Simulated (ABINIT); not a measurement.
Entries from a set of simulations; values are calculated unless marked as measured.

```cif
data_sngese3
_symmetry_space_group_name_H-M 'Pm-3m'
_symmetry_Int_Tables_number 221
_cell_length_a 4.9153
_cell_length_b 4.9153
_cell_length_c 4.9153
_cell_angle_alpha 90.000
_cell_angle_beta 90.000
_cell_angle_gamma 90.000
_cell_volume 118.76
loop_
_atom_site_label
_atom_site_type_symbol
_atom_site_symmetry_multiplicity
_atom_site_Wyckoff_symbol
_atom_site_fract_x
_atom_site_fract_y
_atom_site_fract_z
_atom_site_occupancy
Sn1 Sn 1 a 0.00000 0.00000 0.00000 1
Ge1 Ge 1 b 0.50000 0.50000 0.50000 1
Se1 Se 3 c 0.50000 0.50000 0.00000 1
_calc_subject 'SnGeSe3 (Pm-3m): zone-centre phonons'
_calc_method 'DFT LDA, scalar-relativistic, plane waves, HGH norm-conserving pseudopotentials'
_calc_program 'ABINIT 10.8.3'
_calc_settings_of_one_run 'cutoff 20 Ha, 6×6×6 k-mesh, nonlocal form Legendre, fermi-dirac occupations, smearing width 0.01 Ha, q point (0, 0, 0), tolvrs 1.00e-10'
_calc_notes 'The structure was built from a prototype and need not be the compound’s stable phase. The program’s warnings: Pseudopotential file pspxc: 1, not equal TO input ixc: 7 
. These are harmonic frequencies: anharmonic shifts and widths and the lattice’s thermal expansion are left out. The HGH files keep few electrons and have no core correction, which is cheap but rough for Ge and Sn. In a metal the frequencies hang on the k mesh and the smearing, most of all near Kohn anomalies.'
_calc_space_group_after_relaxation 'Pm-3m'
_calc_volume_per_atom '23.8 Å³'
_calc_highest_optical_zone_centre_mode_no_lo_to_term '205.5 cm⁻¹'
_calc_lowest_optical_zone_centre_mode '-110.7 cm⁻¹'
_calc_imaginary_optical_modes_at_the_zone_centre_no_q_mesh_in_this_session 'yes'
```

Wall times in the study that this comes from, which may hold more runs than are used here (ABINIT, LDA, SnGeSe3, 5 atoms), on shared hosts:

| run | k-mesh | cutoff | hardware | wall time |
| --- | --- | --- | --- | --- |
| single point | 4×4×4 | 20 Ha | 4 MPI ranks of Arm Neoverse V1 | 7.3 s |
| relax cell and atoms | 4×4×4 | 21 Ha | 4 MPI ranks of Arm Neoverse V1 | 32 s |
| relax cell and atoms | 6×6×6 | 26 Ha | 4 MPI ranks of Arm Neoverse V1 | 79 s |
| single point | 6×6×6 | 20 Ha | 4 MPI ranks of Arm Neoverse V1 | 16 s |
| zone-centre linear response | 6×6×6 | 20 Ha | 4 MPI ranks of Arm Neoverse V1 | 2.2 min |
| zone-centre analysis | 6×6×6 | 20 Ha | 1 thread of Arm Neoverse V1 | 0.5 s |

Each time is that of one step. Some steps read the files of earlier runs, which need not all be listed here.

[Host names and launcher messages were left out of these logs when they were recorded.]

[Logs are printed without paths, hosts, clocks, repeated set-up lines and the standing remarks that a program may print on its own settings, such as how far it seeks lower states.]

[Hosts, paths, dates, database ids (printed as entryN), source tags and the programs' standing remarks are cut or masked in the printed files.]
